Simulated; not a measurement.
# What Ba2Sn (model cell, started as cuprite) distorts into

Wanted: the energy along a soft mode of Ba2Sn (model cell, started as cuprite) and the structure at the end.

Program: an electronic-structure code. Level of theory: DFT PBEsol, scalar-relativistic, plane waves, PAW. Results are calculated unless marked as measured.

The structure was built from a prototype and need not be the compound's stable phase.

## 1. Set-up

The structure is cubic, space group Pn-3m (No. 224). Conventional cell: a = 7.479 Å, b = 7.479 Å, c = 7.479 Å, α = 90.00°, β = 90.00°, γ = 90.00°. Nearest to Sn lie 4 Ba at 3.24 Å. Nearest to Ba lie 2 Sn at 3.24 Å. Farther neighbours are not listed.

## 2. Phonons on a q mesh

The cell comes from relaxations at this level that are not shown. The mesh has a single point along some directions, so zone-edge points there are not solved. Linear response on a 1×1×1 q mesh gives force constants as far as a supercell of that size would.

input.yaml reads:

```yaml
crystal:
  lattice:
    - [7.4793971907, 0.0, 0.0]
    - [0.0, 7.4793971907, 0.0]
    - [0.0, 0.0, 7.4793971907]
  atoms:
    - { symbol: Sn, position: [0.0, 0.0, 0.0] }
    - { symbol: Sn, position: [0.5, 0.5, 0.5] }
    - { symbol: Ba, position: [0.25, 0.25, 0.25] }
    - { symbol: Ba, position: [0.75, 0.75, 0.25] }
    - { symbol: Ba, position: [0.75, 0.25, 0.75] }
    - { symbol: Ba, position: [0.25, 0.75, 0.75] }
kpoints:
  mp_grid: { grid: [4, 4, 4] }
hamiltonian:
  xc: pbesol
scf:
  occupations: { method: methfessel_paxton, width: 0.15 }
output:
  eigenvalues: true
phonons:
  method: dfpt
  qmesh: [1, 1, 1]
  temperatures: { t_max: 1000, t_step: 50 }
  qpath:
    path:
      - [[0.0, 0.0, 0.0], [0.0, 0.5, 0.0], [0.5, 0.5, 0.0], [0.0, 0.0, 0.0], [0.5, 0.5, 0.5], [0.0, 0.5, 0.0]]
      - [[0.5, 0.5, 0.5], [0.5, 0.5, 0.0]]
    npoints: 10
```

On the command line:

```console
dft run input.yaml --threads 8 --pin off --max-ram 14336MiB --backend cpu --events-out ev --progress --plain --runs-dir out
```

Numbers of over 12 decimals in the logs are rounded to 6 here.

The program printed:

```text
Engine: dft, aarch64-unknown-linux-gnu
Pseudopotentials: kind: paw
Pseudopotential: Sn, paw, valence charge 14, recommended cutoff 420 eV (normal), Sn.paw
Pseudopotential: Ba, paw, valence charge 10, recommended cutoff 420 eV (normal), Ba.paw
Functional definition: PBEsol
  exchange = pbesol_x
  correlation = pbesol_c
Crystal: 6 atoms, lattice volume = 418.408 Å³
Basis set: ecut = 420 eV, 8217 PW (Γ), exchange–correlation on 100×100×100 points (8 copies of the dense FFT grid, shifted against one another)
Bands: 41, of which v1, the nominal top of the filled ones, is band 34 counted from 1 (33 counted from 0)
Symmetry: 48 space group operations
k-points: 24 of 64 (irreducible under 2 space group operations, time reversal used)
Non-local potential: Sn, projectors of the file, l = 0: 2, l = 1: 2, l = 2: 2, l = 3: 2
Non-local potential: Ba, projectors of the file, l = 0: 3, l = 1: 2, l = 2: 2, l = 3: 2
PAW form: soft (Blöchl's): semilocal exchange-correlation on the pseudo side does not see the compensation charge
PAW frozen core: Sn, regenerated for the run's functional, and the local potential with it (the file was generated under x = pbe(κ = 0.804, μ = 0.219515), c = pbe(β = 0.066725))
PAW frozen core: Ba, regenerated for the run's functional, and the local potential with it (the file was generated under x = pbe(κ = 0.804, μ = 0.219515), c = pbe(β = 0.066725))
PAW one-centre angular grid: Sn, 590 points (default); XC on 64 Gauss nodes
PAW one-centre angular grid: Ba, 194 points (default); XC on 64 Gauss nodes
Initial density: superposition of atomic densities (neutral atoms: chi_scale 0, normalization atom), corrected by the library's trained network
Initial wavefunctions: pseudopotential atomic-orbital guess
Functional: x = pbesol(κ = 0.804, μ = 0.123457), c = pbesol(β = 0.046)
SCF iter   1: F=—  HF=-35349.225434 eV  |F-HF|=—  |Δ(HF+E_count)|=         —  Δρ=2.00e-3  dr2=2.94e-2  ethr=1.77e-3  ⟨swp⟩=11.1  Hψ=5065  notcnv=0
preconditioner: auto → Kerker (q_TF=auto, 2.015 Å⁻¹)  [metal: Δε(μ)=0.102 eV  Ē_g=3.007 eV  σ=0.150 eV  W_gap=0.47  n_scr=56 (ndim 8)  ℏωp=7.3 eV  f_vac=0.000  D(μ)=8.02/eV (n_scr^D=32)]
SCF iter   2: F=—  HF=-35349.220416 eV  |F-HF|=—  |Δ(HF+E_count)|=   5.02e-3  S|Δr|=    0.00e0  Δρ=1.22e-3  dr2=1.19e-2  ethr=4.33e-5  ⟨swp⟩=2.3  Hψ=1731  notcnv=0
SCF iter   3: F=—  HF=-35349.220051 eV  |F-HF|=—  |Δ(HF+E_count)|=   3.65e-4  S|Δr|=    0.00e0  Δρ=4.55e-4  dr2=2.54e-3  ethr=1.75e-5  ⟨swp⟩=2.5  Hψ=1706  notcnv=0
SCF iter   4: F=—  HF=-35349.220390 eV  |F-HF|=—  |Δ(HF+E_count)|=   3.39e-4  S|Δr|=    0.00e0  Δρ=3.50e-4  dr2=5.85e-4  ethr=3.74e-6  ⟨swp⟩=2.0  Hψ=1706  notcnv=0
SCF iter   5: F=—  HF=-35349.220257 eV  |F-HF|=—  |Δ(HF+E_count)|=   1.32e-4  S|Δr|=    0.00e0  Δρ=7.94e-5  dr2=4.95e-5  ethr=8.61e-7  ⟨swp⟩=2.0  Hψ=1707  notcnv=0
SCF iter   6: F=—  HF=-35349.220268 eV  |F-HF|=—  |Δ(HF+E_count)|=   1.01e-5  S|Δr|=    0.00e0  Δρ=2.40e-5  dr2=4.72e-6  ethr=7.28e-8  ⟨swp⟩=2.1  Hψ=1170  notcnv=0
SCF iter   7: F=—  HF=-35349.219983 eV  |F-HF|=—  |Δ(HF+E_count)|=   2.85e-4  S|Δr|=    0.00e0  Δρ=7.99e-6  dr2=5.25e-7  ethr=6.94e-9  ⟨swp⟩=2.1  Hψ=1718  notcnv=0
SCF iter   8: F=—  HF=-35349.219983 eV  |F-HF|=—  |Δ(HF+E_count)|=   3.13e-8  S|Δr|=    0.00e0  Δρ=2.15e-6  dr2=4.94e-8  ethr=7.73e-10  ⟨swp⟩=3.0  Hψ=1841  notcnv=0
SCF iter   9: F=—  HF=-35349.219983 eV  |F-HF|=—  |Δ(HF+E_count)|=  1.46e-10  S|Δr|=    0.00e0  Δρ=6.06e-7  dr2=3.16e-9  ethr=7.27e-11  ⟨swp⟩=2.0  Hψ=1133  notcnv=0
SCF iter  10: F=—  HF=-35349.219983 eV  |F-HF|=—  |Δ(HF+E_count)|=  3.35e-10  S|Δr|=    0.00e0  Δρ=1.29e-7  dr2=9.54e-11  ethr=4.65e-12  ⟨swp⟩=3.0  Hψ=1908  notcnv=0
SCF iter  11: F=-35349.219983 eV  HF=-35349.219983 eV  |F-HF|=1.46e-11  |Δ(HF+E_count)|=  7.28e-11  S|Δr|=    0.00e0  Δρ=3.30e-8  dr2=7.02e-12  ethr=1.00e-12  ⟨swp⟩=8.8  Hψ=6336  notcnv=0
SCF 1 converged in 11 iterations: F = -35349.219983 eV  dr2 = 7.02e-12
  greatest PAW one-centre occupation: 0.990 electrons in one spin orbital (limit 2), on the Sn atom at site 1 (counted from 0), in its partial waves of l = 2
phonons: the bands overlap, so this run is a metal and interpolates without the dipole-dipole term. If the crystal is really an insulator or semiconductor, its LO-TO splitting is missing
DFPT response loops at Γ: preconditioner auto → Kerker (q_TF=auto, 2.015 Å⁻¹) (partly filled bands, converged f_vac=0.000); β = 1.00, the filter's whole step (`scf.mixing.beta` (0.50) is not read by the response loops under this deck's `scf.mixing.preconditioner`; to damp them name `kerker` or `kerker_dos`, under which they read `scf.mixing.beta`, and type it under 1.00, their step now; both keys bind the ground state too); Broyden in place of MSR1
SCF converged after 11 iterations
Stability not checked: this state was not tested for a lower state beside it, because cold or Methfessel-Paxton smearing, or corrected tetrahedra, fill the levels in a way that the test cannot read (fill_not_monotonic; see scf.lower_state_search)
Free energy (F): -35349.219983 eV
Harris-Foulkes:  -35349.219983 eV  (|F-HF|=1.46e-11)
Internal energy: -35349.225952 eV  (E = F + TS)
E sigma→0 (E₀):  -35349.221475 eV
Entropy (-TS):   0.005969 eV (0.995 meV/atom)
Fermi energy:    3.969323 eV
--- Per-component energies (eV) ---
  E_band       = -743.450468
  E_kinetic    = 1043.008638
  E_local      = -5392.868686  (includes V_loc(G=0)·N_el)
  E_nonlocal   = 171.662720
  E_hartree    = 2509.134702
  E_xc         = -1419.198370
  E_vxc        = -727.174659  (∫ρ·V_xc dr)
  E_paw        = -28691.194352  (= ΣΔE_a)
  E_vpaw       = -856.347919  (= ΣTr[D̂ρ^β])
  E_aug_tail   = -0.000009  (compensation charges beyond the density's cutoff)
  E_ewald      = -3570.946006
  E_core_change = 1.175412  (= ΣΔE_core)
  E_smearing   = 0.005969  (= −TS)
  E_closure    = 0.000000  (closes the sum)
  Σ components = -35349.219983   (vs F -35349.219983, Δ=0.00e0)
--- Band table (eV; the first three rows and the last of 24) ---
  k-point 0: bands = [... 30 lower, 2.5195, 2.8485, 4.4518, 4.4518, 4.5432, 4.5432, 4.5432, 4.8861, ... 3 higher]
  k-point 1: bands = [... 30 lower, 2.7030, 2.9212, 3.9826, 3.9826, 4.1055, 4.5242, 4.5889, 5.0045, ... 3 higher]
  k-point 2: bands = [... 30 lower, 3.0985, 3.0985, 3.3887, 3.3887, 4.1156, 4.1156, 4.7304, 4.7304, ... 3 higher]
  k-point 23: bands = [... 30 lower, 2.5799, 3.6498, 3.6498, 3.6498, 4.2552, 4.2552, 4.2552, 5.4051, ... 3 higher]
--- Phonons (Γ-DFPT): 2 representative perturbations + reference, on 24 of 64 k-points (Σ response iterations 6) ---
  k mesh reduced under 2 symmetry operations, with k and −k counted as one. Each operation leaves every solved perturbation unchanged. A smaller set is not used because it would not reduce the number of displacements times k-points to solve
  ASR residual: 6.784e-5 → 0.000e0 eV/Å²; symmetrization residual: 2.307e-5 eV/Å²
  ASR residual per site (eV/Å²): 6.78e-5 6.78e-5 5.14e-5 5.14e-5 5.14e-5 5.14e-5
  Γ frequencies (cm⁻¹): -56.69 -56.69 -56.69 0.00 0.00 0.00 18.42 18.42 18.42 22.04 22.04 89.56 89.56 89.56 105.86 137.74 137.74 137.74
--- Phonons (arbitrary-q DFPT): 1 irreducible q on the 1×1×1 mesh ---
  q = [0.0000, 0.0000, 0.0000] (star 1, of the zone-centre solve; hermiticity 1.45e-5, symmetrization 7.66e-7): -56.69 -56.69 -56.69 -0.00 -0.00 0.00 18.42 18.42 18.42 22.04 22.04 89.56 89.56 89.56 105.86 137.74 137.74 137.74
  sum rule: each row above includes the acoustic sum rule's correction from the zone centre's row sums; it moved no ω² by more than (0.44 cm⁻¹)²
  mesh force constants: q→R imaginary residual 0.00e0; ASR residual 6.784e-5 → 0.000e0 eV/Å²; symmetrization residual 3.997e-15 eV/Å²
  interpolated dispersion: 62 rows × 18 modes
  density of states and harmonic sums: on the 9×9×9 q-mesh, interpolated from the force constants of a 1×1×1 supercell (no non-analytic term)
  largest difference from the sums on the solved wave vectors: F 2.57e-1 eV, S 3.42e-4 and C_V 8.56e-5 eV/K
  zero-point energy: 0.052897 eV/cell   skipped modes (ω ≤ 0): 235, of them read as no rigid motion or as one in doubt: 232 (6.989e0 modes/cell left out, lowest -56.69 cm⁻¹)   left out of the sums: 3.89e-1 of the cell's modes: C_V's classical limit lies that fraction below 3 k_B per atom; for a crystal, a wire or a layer, F and S can be off by more, and a phonons.interpolated_qmesh denser along its periods is the remedy for the sampling
```

Elapsed: 67 s, on 8 threads of Arm Neoverse N1, shared host; peak memory 2.5 GiB.

The column dr2 measures how far the density is from self-consistency, as an energy; F and HF (Harris–Foulkes) agree once it is small.

This step gave:

```
volume per atom                                               : 69.73 Å³
gap on the k-mesh                                             : 0 eV
sum-rule residual before enforcement                          : 6.78e-5 eV/Å²
point group                                                   : m-3m
highest optical mode at the zone centre (no LO-TO term)       : 137.7 cm⁻¹
lowest optical zone-centre mode                               : -56.69 cm⁻¹
lowest mode on the q mesh (acoustic modes at Γ apart)         : -56.69 cm⁻¹
highest frequency at a solved wavevector (no LO-TO term at Γ) : 137.7 cm⁻¹
```

Frequencies (cm⁻¹) solved at each irreducible wavevector; negative means imaginary. Frequencies by wavevector, by row:

```csv
q in reciprocal lattice units,star,mode 1,mode 2,mode 3,mode 4,mode 16,mode 17,mode 18
0 0 0,1,-56.7,-56.7,-56.7,0,137.7,137.7,137.7
```

Symmetry leaves 1 wavevectors to solve. The lowest mode among them, the acoustic zeros apart, lies at Γ and is imaginary, 56.7i cm⁻¹, so the energy falls along it.

## 3. The mode frozen in, largest atomic shift 0 Å

The mode followed lies at Γ with frequency 56.7i cm⁻¹ and is 3-fold degenerate, the softest among the wavevectors solved. At small amplitude the distorted cell has space group no. 39 by a symmetry search on the positions. The undistorted cell that holds it gives the zero of energy on the same k mesh.

input.yaml, the sections that differ from step 2:

```yaml
output:
  forces: true
  stress: true
  eigenvalues: true
# crystal, kpoints, hamiltonian, scf: as in step 2
# phonons: removed
```

The program printed:

```text
[...]
Crystal: 6 atoms, lattice volume = 418.408 Å³
Basis set: ecut = 420 eV, 8217 PW (Γ), exchange–correlation on 100×100×100 points (8 copies of the dense FFT grid, shifted against one another)
Bands: 41, of which v1, the nominal top of the filled ones, is band 34 counted from 1 (33 counted from 0)
Symmetry: 48 space group operations
[...]
k-points: 10 of 64
[...]
k-point 0: bands = [... 30 lower, 2.5195, 2.8485, 4.4518, 4.4518, 4.5432, 4.5432, 4.5432, 4.8861, ... 3 higher]
  k-point 1: bands = [... 30 lower, 2.7030, 2.9212, 3.9826, 3.9826, 4.1055, 4.5242, 4.5889, 5.0045, ... 3 higher]
  k-point 2: bands = [... 30 lower, 3.0985, 3.0985, 3.3887, 3.3887, 4.1157, 4.1157, 4.7304, 4.7304, ... 3 higher]
  k-point 9: bands = [... 30 lower, 2.5799, 3.6498, 3.6498, 3.6498, 4.2552, 4.2552, 4.2552, 5.4052, ... 3 higher]
[key lines of the parts left out:]
SCF converged after 8 iterations
Free energy (F): -35349.219983 eV
Fermi energy:    3.969327 eV
P = ⅓ Tr σ = 0.0001 GPa (0.001 kbar)
```

Elapsed: 6.1 s, on 8 threads; peak memory 1.2 GiB; 27 s of CPU time.

Numbers from this step:

```
pressure                         : 1.18e-4 GPa
energy from the undistorted cell : 0 meV/atom
```

The run ends at a pressure of 0.00 GPa.

## 4. The mode frozen in, largest atomic shift 0.6 Å

The atoms are moved along the unstable eigenvector, the largest shift by 0.6 Å, with the cell fixed.

input.yaml, the sections that differ from step 3:

```yaml
crystal:
  lattice:
    - [7.4793971907, 0.0, 0.0]
    - [0.0, 7.4793971907, 0.0]
    - [0.0, 0.0, 7.4793971907]
  atoms:
    - { symbol: Sn, position: [0.05479178, 0.0, 0.05479178] }
    - { symbol: Sn, position: [0.55479178, 0.5, 0.55479178] }
    - { symbol: Ba, position: [0.2593605401, 0.3160849068, 0.2593605401] }
    - { symbol: Ba, position: [0.6932756333, 0.75, 0.1932756333] }
    - { symbol: Ba, position: [0.7593605401, 0.1839150932, 0.7593605401] }
    - { symbol: Ba, position: [0.1932756333, 0.75, 0.6932756333] }
# kpoints, hamiltonian, scf, output: as in step 3
```

The program printed:

```text
[...]
Crystal: 6 atoms, lattice volume = 418.408 Å³
Basis set: ecut = 420 eV, 8217 PW (Γ), exchange–correlation on 100×100×100 points (8 copies of the dense FFT grid, shifted against one another)
Bands: 41, of which v1, the nominal top of the filled ones, is band 34 counted from 1 (33 counted from 0)
Symmetry: 4 space group operations
[...]
k-point 0: bands = [... 30 lower, 2.8530, 2.9804, 3.7569, 3.8138, 3.8333, 4.6058, 4.7720, 5.0072, ... 3 higher]
  k-point 1: bands = [... 30 lower, 3.0225, 3.0323, 3.5146, 3.7090, 4.1109, 4.6638, 4.6917, 4.8707, ... 3 higher]
  k-point 2: bands = [... 30 lower, 3.1993, 3.1993, 3.4203, 3.4203, 4.4028, 4.4028, 4.7350, 4.7350, ... 3 higher]
  k-point 20: bands = [... 30 lower, 2.8640, 3.2487, 3.4272, 3.5108, 4.3667, 4.5053, 4.5861, 5.2340, ... 3 higher]
[key lines of the parts left out:]
SCF converged after 7 iterations
Free energy (F): -35349.933511 eV
Fermi energy:    3.914556 eV
P = ⅓ Tr σ = -1.3093 GPa (-13.093 kbar)
```

It took 10 s on 8 threads; peak memory 1.1 GiB; 61 s of CPU time.

Numbers from this step:

```yaml
pressure: -1.309 GPa
energy_from_the_undistorted_cell: -119.2 meV/atom
```

The energy, extrapolated to zero smearing, is -119.24 meV/atom against the undistorted cell.

The run ends at a pressure of -1.31 GPa, with forces up to 0.64 eV/Å.

## 5. Energy along the mode, all amplitudes (two of the runs are shown above)

An imaginary frequency means negative curvature, so the energy should fall and then rise again as anharmonic terms take over.

Numbers from this step:

| Property | Result |
| --- | --- |
| depth at the lowest point sampled | 119.2 meV/atom |
| largest atomic shift at that point | 0.6 Å |

Table of energy from the parent by largest atomic shift:

```csv
largest atomic shift (Å),energy from the parent (meV/atom)
0.000,0
0.040,-1.10
0.080,-4.38
0.140,-13.1
0.220,-29.7
0.320,-54.5
0.450,-87.2
0.600,-119
```

Displacement at unit largest shift by atom:

```csv
atom,x (Å),y (Å),z (Å),size
Sn1,0.683,0.000,0.683,0.966
Sn2,0.683,0.000,0.683,0.966
Ba3,0.117,0.824,0.117,0.840
Ba4,-0.707,0.000,-0.707,1.000
Ba5,0.117,-0.824,0.117,0.840
Ba6,-0.707,0.000,-0.707,1.000
```

The lowest of the steps tried is the last one, at 0.6 Å, 119 meV/atom below the parent; the bottom of the well need not coincide with a step.

[end of part 1 of 2]

[Logs are printed without paths, hosts, clocks, repeated set-up lines and the standing remarks that a program may print on its own settings, such as how far it seeks lower states.]

[Hosts, paths, dates, database ids (printed as entryN), source tags and the programs' standing remarks are cut or masked in the printed files.]
